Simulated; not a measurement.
# SrZrO3 (model cell, started as cubic perovskite with Zr in the octahedra): a soft mode frozen in, part 2 of 2

Which phase does SrZrO3 (model cell, started as cubic perovskite with Zr in the octahedra) fall into along its unstable mode, and how much energy does it gain?

DFT LDA, scalar-relativistic, plane waves, PAW; PAW set soft_1.

So far. Step 5 (Energy along the mode, all amplitudes (two of the runs …): The lowest of the steps tried is at 0.45 Å, 41.5 meV/atom below the parent; the bottom of the well need not coincide with a step. Step 7 (The new phase in its own primitive cell): The largest force component left is 0.17 meV/Å and the pressure is 0.000 GPa, within the tolerances set. The cell now holds 13.35 Å³/atom. The relaxed cell has a = 5.680, c = 16.548 Å (conventional setting).

The structure was built from a prototype and need not be the compound's stable phase.

### Step 8. Modes of the new phase, k-mesh 6×6×6

A relaxed structure may still be a saddle point, so its zone-centre modes are computed. The response to a homogeneous field gives the Born charges and the dielectric tensor.

File input.yaml:

```yaml
crystal:
  lattice:
    - [-2.8398716866, 2.8398716866, 8.2740527962]
    - [2.8398716866, -2.8398716866, 8.2740527962]
    - [2.8398716866, 2.8398716866, -8.2740527962]
  atoms:
    - { symbol: Sr, position: [0.75, 0.25, 0.5] }
    - { symbol: Sr, position: [0.25, 0.75, 0.5] }
    - { symbol: Sr, position: [0.0, 0.5, 0.5] }
    - { symbol: Sr, position: [0.5, 0.0, 0.5] }
    - { symbol: Zr, position: [0.6251988893, 0.6251988893, 0.0] }
    - { symbol: Zr, position: [0.1251988893, 0.1251988893, 0.0] }
    - { symbol: Zr, position: [0.8748011107, 0.8748011107, 0.0] }
    - { symbol: Zr, position: [0.3748011107, 0.3748011107, 0.0] }
    - { symbol: O, position: [0.3129614342, 0.8129614342, 0.8753554807] }
    - { symbol: O, position: [0.9376059535, 0.4376059535, 0.1246445193] }
    - { symbol: O, position: [0.6870385658, 0.1870385658, 0.1246445193] }
    - { symbol: O, position: [0.0623940465, 0.5623940465, 0.8753554807] }
    - { symbol: O, position: [0.8129614342, 0.9376059535, 0.5] }
    - { symbol: O, position: [0.4376059535, 0.3129614342, 0.5] }
    - { symbol: O, position: [0.1870385658, 0.0623940465, 0.5] }
    - { symbol: O, position: [0.5623940465, 0.6870385658, 0.5] }
    - { symbol: O, position: [0.75, 0.75, 0.0] }
    - { symbol: O, position: [0.25, 0.25, 0.0] }
    - { symbol: O, position: [0.0, 0.0, 0.0] }
    - { symbol: O, position: [0.5, 0.5, 0.0] }
kpoints:
  mp_grid: { grid: [6, 6, 6] }
hamiltonian:
  xc: lda
  pseudopotentials: { kind: paw, paw: { folder: soft_1 }, xc_functional: pbe }
scf:
  occupations: { method: fixed }
output:
  eigenvalues: true
phonons:
  method: dfpt
  dielectric: true
  rigid_motions: translations
```

Run with:

```
$ dft run input.yaml --threads 4 --pin off --max-ram 16384MiB --backend cpu --events-out ev --progress --plain --runs-dir out
```

The job ended after 21 min (4 threads of Intel Xeon 6975P-C (Granite Rapids), shared host; peak memory 10 GiB).

This step gave:

| Property | Result |
| --- | --- |
| sum-rule residual before enforcement | 7.72e-5 eV/Å² |
| miss of the charge sum rule | 3.49e-5 e |
| point group | 4/mmm |
| highest optical mode at the zone centre (no LO-TO term) | 800.0 cm⁻¹ |
| lowest optical zone-centre mode | -45.57 cm⁻¹ |
| mean high-frequency dielectric constant | 4.667 |
| largest Born charge (third of the trace) | 5.918 e |
| top of the zone-centre spectrum with the field | 800.0 cm⁻¹ |

Without the LO-TO term. Patterns of degenerate modes are one choice out of their space. The modes at Γ (shares of kinetic energy by element, %) (negative means imaginary); the lowest 24 and highest 6 of 60:

```
mode  frequency (cm⁻¹)  symmetry  Sr %  Zr %  O %
   1             -45.6        Eu    38     1   61
   2             -45.6        Eu    38     1   61
   3               0.0  acoustic    39    40   21
   4               0.0  acoustic    39    40   21
   5               0.0  acoustic    39    40   21
   6              47.5        Eg    53     0   47
   7              47.5        Eg    53     0   47
   8              51.2        Eu    81     3   16
   9              51.2        Eu    81     3   16
  10              89.7        Eu    56     3   41
  11              89.7        Eu    56     3   41
  12             108.1        Eg    13    37   49
  13             108.1        Eg    13    37   49
  14             119.6       B1u    92     0    8
  15             124.6       B2g    93     0    7
  16             129.2        Eu    51    11   39
  17             129.2        Eu    51    11   39
  18             135.7        Eg    19    60   20
  19             135.7        Eg    19    60   20
  20             162.7       A2u    61    18   21
  21             173.5       A2u    92     1    7
  22             194.4        Eu    17    43   39
  23             194.4        Eu    17    43   39
  24             222.7       A2u     1    39   60
  55             573.4       A2g     0     1   99
  56             579.0       B2u     0     0  100
  57             583.1       B1g     0     0  100
  58             769.3       A2u     1     0   99
  59             797.8       A1u     0     1   99
  60             800.0       A2g     0     1   99
```

Displacements in mode 1 (-45.6 cm⁻¹), the largest set to 1:
```
Sr1  0.22  0.04  0.00
Sr2  0.22  0.04  0.00
Sr3 -0.27 -0.31  0.00
Sr4 -0.18  0.23  0.00
Zr5 -0.01  0.04  0.00
Zr6  0.01 -0.04  0.00
Zr7  0.01 -0.04  0.00
Zr8 -0.01  0.04  0.00
O9   0.04  0.06 -0.40
O10  0.04  0.06  0.40
O11  0.04  0.06 -0.40
O12  0.04  0.06  0.40
O13  0.03 -0.05  0.29
O14  0.03 -0.05 -0.29
O15  0.03 -0.05  0.29
O16  0.03 -0.05 -0.29
```

Displacements in mode 45 (361.0 cm⁻¹), the largest set to 1:
```
Sr1  0.00 -0.15  0.00
Sr2  0.00  0.15  0.00
Sr3  0.00  0.00  0.00
Sr4  0.00  0.00  0.00
Zr5 -0.06 -0.28  0.00
Zr6 -0.05  0.28  0.00
Zr7  0.05 -0.28  0.00
Zr8  0.06  0.28  0.00
O9   0.06  0.09 -0.49
O10  0.06  0.09  0.49
O11 -0.06 -0.09  0.49
O12 -0.06 -0.09 -0.49
O13  0.06 -0.10  0.51
O14  0.06 -0.10 -0.51
O15 -0.06  0.10 -0.51
O16 -0.06  0.10  0.51
```

Optical modes at the zone centre, without and with the macroscopic field of the longitudinal modes; each column is sorted by frequency, so a row need not hold one and the same mode. Modes with and without the field, by row, the first 40 of 57 rows:

```
rank among optical modes  no field (cm⁻¹)  q along (1, 0, 0) (cm⁻¹)  q along (0, 0, 1) (cm⁻¹)
                       1            -45.6                     -45.6                     -45.6
                       2            -45.6                     -45.6                     -45.6
                       3             47.5                      47.5                      47.5
                       4             47.5                      47.5                      47.5
                       5             51.2                      51.2                      51.2
                       6             51.2                      64.4                      51.2
                       7             89.7                      89.7                      89.7
                       8             89.7                     108.1                      89.7
                       9            108.1                     108.1                     108.1
                      10            108.1                     119.6                     108.1
                      11            119.6                     124.6                     119.6
                      12            124.6                     128.2                     124.6
                      13            129.2                     129.2                     129.2
                      14            129.2                     135.7                     129.2
                      15            135.7                     135.7                     135.7
                      16            135.7                     139.8                     135.7
                      17            162.7                     162.7                     172.1
                      18            173.5                     173.5                     174.6
                      19            194.4                     194.4                     194.4
                      20            194.4                     210.1                     194.4
                      21            222.7                     222.7                     227.7
                      22            227.7                     227.7                     227.7
                      23            227.7                     228.3                     228.3
                      24            228.3                     235.7                     235.7
                      25            235.7                     235.7                     235.7
                      26            235.7                     241.1                     243.5
                      27            243.5                     243.5                     245.4
                      28            245.4                     245.4                     245.4
                      29            245.4                     245.7                     245.7
                      30            245.7                     246.5                     246.5
                      31            246.5                     250.2                     250.2
                      32            250.2                     254.7                     254.7
                      33            254.7                     282.4                     282.4
                      34            282.4                     298.2                     324.5
                      35            324.5                     324.5                     324.5
                      36            324.5                     327.3                     327.3
                      37            327.3                     327.3                     327.3
                      38            327.3                     358.6                     360.9
                      39            360.9                     360.9                     360.9
                      40            360.9                       361                       361
```

Born charge (rows field, columns displacement) (e), principal values of the symmetric part by kind of site:

```
atom  atoms with these values    low  middle   high   mean
 Sr1                        2   2.39    2.39   2.72   2.50
 Sr3                        2   2.26    2.68   2.80   2.58
 Zr5                        4   5.90    5.90   5.96   5.92
  O9                        8  -4.62   -1.99  -1.89  -2.83
 O17                        2  -4.72   -1.82  -1.82  -2.79
 O19                        2  -4.76   -1.83  -1.83  -2.81
```

In full for O9:

```
-3.25  1.37  0.00
 1.37 -3.25  0.00
 0.00  0.00 -1.99
```

High-frequency dielectric tensor:

```
4.63 0.00 0.00
0.00 4.63 0.00
0.00 0.00 4.74
```

Transverse modes; imaginary modes are left out. Infrared lines, with heights relative to the strongest:

```
position (cm⁻¹)  lines merged  relative intensity
             51             1                  18
             90             1                  35
            129             1                 0.4
            163             1                  14
            174             1                 0.2
            194             1                  31
            223             1                  65
            228             2                  31
            245             1                  12
            255             1                 0.1
            324             1                  20
            361             2                 1.4
            521             1                 100
            554             1                  54
```

Before it was imposed, the acoustic sum rule was missed by 7.7e-5 eV/Å² and the charge sum rule by 3.5e-5 e. Small misses are needed for a sound result but don't prove that mesh and cutoff are converged. The lowest optical mode is imaginary, 45.6i cm⁻¹, so the energy falls along it.

### Step 9. The phases reached

The phases reached along the modes that were followed are set side by side.

Energies are those of the first relaxation, on the mesh of the frozen mode; space group, volume and gap are those of the last relaxation. Phases, by row:

```
                   mode frozen in  space group  energy from parent (meV/atom)  volume (Å³/atom)  gap on mesh (eV)  lowest zone-centre optical mode (cm⁻¹)  largest shift (Å)
                           parent        Pm-3m                              0             13.74             3.329                                       –                  –
q = (-0.5, -0.5, -0.5), 195i cm⁻¹       I4/mcm                         -55.88             13.33             3.757                                   -89.5              0.508
q = (-0.5, -0.5, -0.5), 195i cm⁻¹         R-3c                          -58.3             13.37             3.732                                     -57              0.418
q = (-0.5, -0.5, -0.5), 195i cm⁻¹         Imma                         -62.23             13.34             3.633                                    72.9              0.508
q = (0.25, -0.5, -0.5), 189i cm⁻¹       I4/mcm                         -51.25             13.35             3.499                                   -45.6              0.501
```

### Step 10. Results

| Property | Result |
| --- | --- |
| unstable mode of the parent | q = (0.25, -0.5, -0.5), 189i cm⁻¹ |
| depth at the lowest point sampled | 41.5 meV/atom |
| largest atomic shift at that point | 0.45 Å |
| space group reached (within 0.01 Å) | I4/mcm |
| energy gained over the parent (first relaxation, on the mesh of the frozen mode) | 51.3 meV/atom |
| volume per atom, phase reached | 13.3 Å³ |
| gap on the k-mesh, phase reached | 3.50 eV |
| lowest optical zone-centre mode, phase reached | -45.6 cm⁻¹ |
| highest optical mode at the zone centre (no LO-TO term), phase reached | 800 cm⁻¹ |

What this shows: Along this mode the structure falls into I4/mcm, 51.3 meV/atom below the parent. At the parent's cell the well is 41.54 meV/atom deep on the steps tried, with its lowest point at a shift of 0.45 Å. Relaxing atoms and cell changes the gain by +9.71 meV/atom against the lowest step (energies at zero smearing). The new phase still has an imaginary mode at the zone centre of its cell, so it is a saddle point on the way to a lower structure. Of the 4 patterns followed to their end from this parent, this one ends 11.0 meV/atom above the lowest, Imma. Each path keeps the symmetry of its pattern, so a lower phase may lie along a pattern not tried. The PAW files were made for PBE and serve the other functionals too. The starting cell was built on a prototype and not taken from a measurement, so the phase need not exist.

[Logs are printed without paths, hosts, clocks, repeated set-up lines and the standing remarks that a program may print on its own settings, such as how far it seeks lower states.]

[Hosts, paths, dates, database ids (printed as entryN), source tags and the programs' standing remarks are cut or masked in the printed files.]
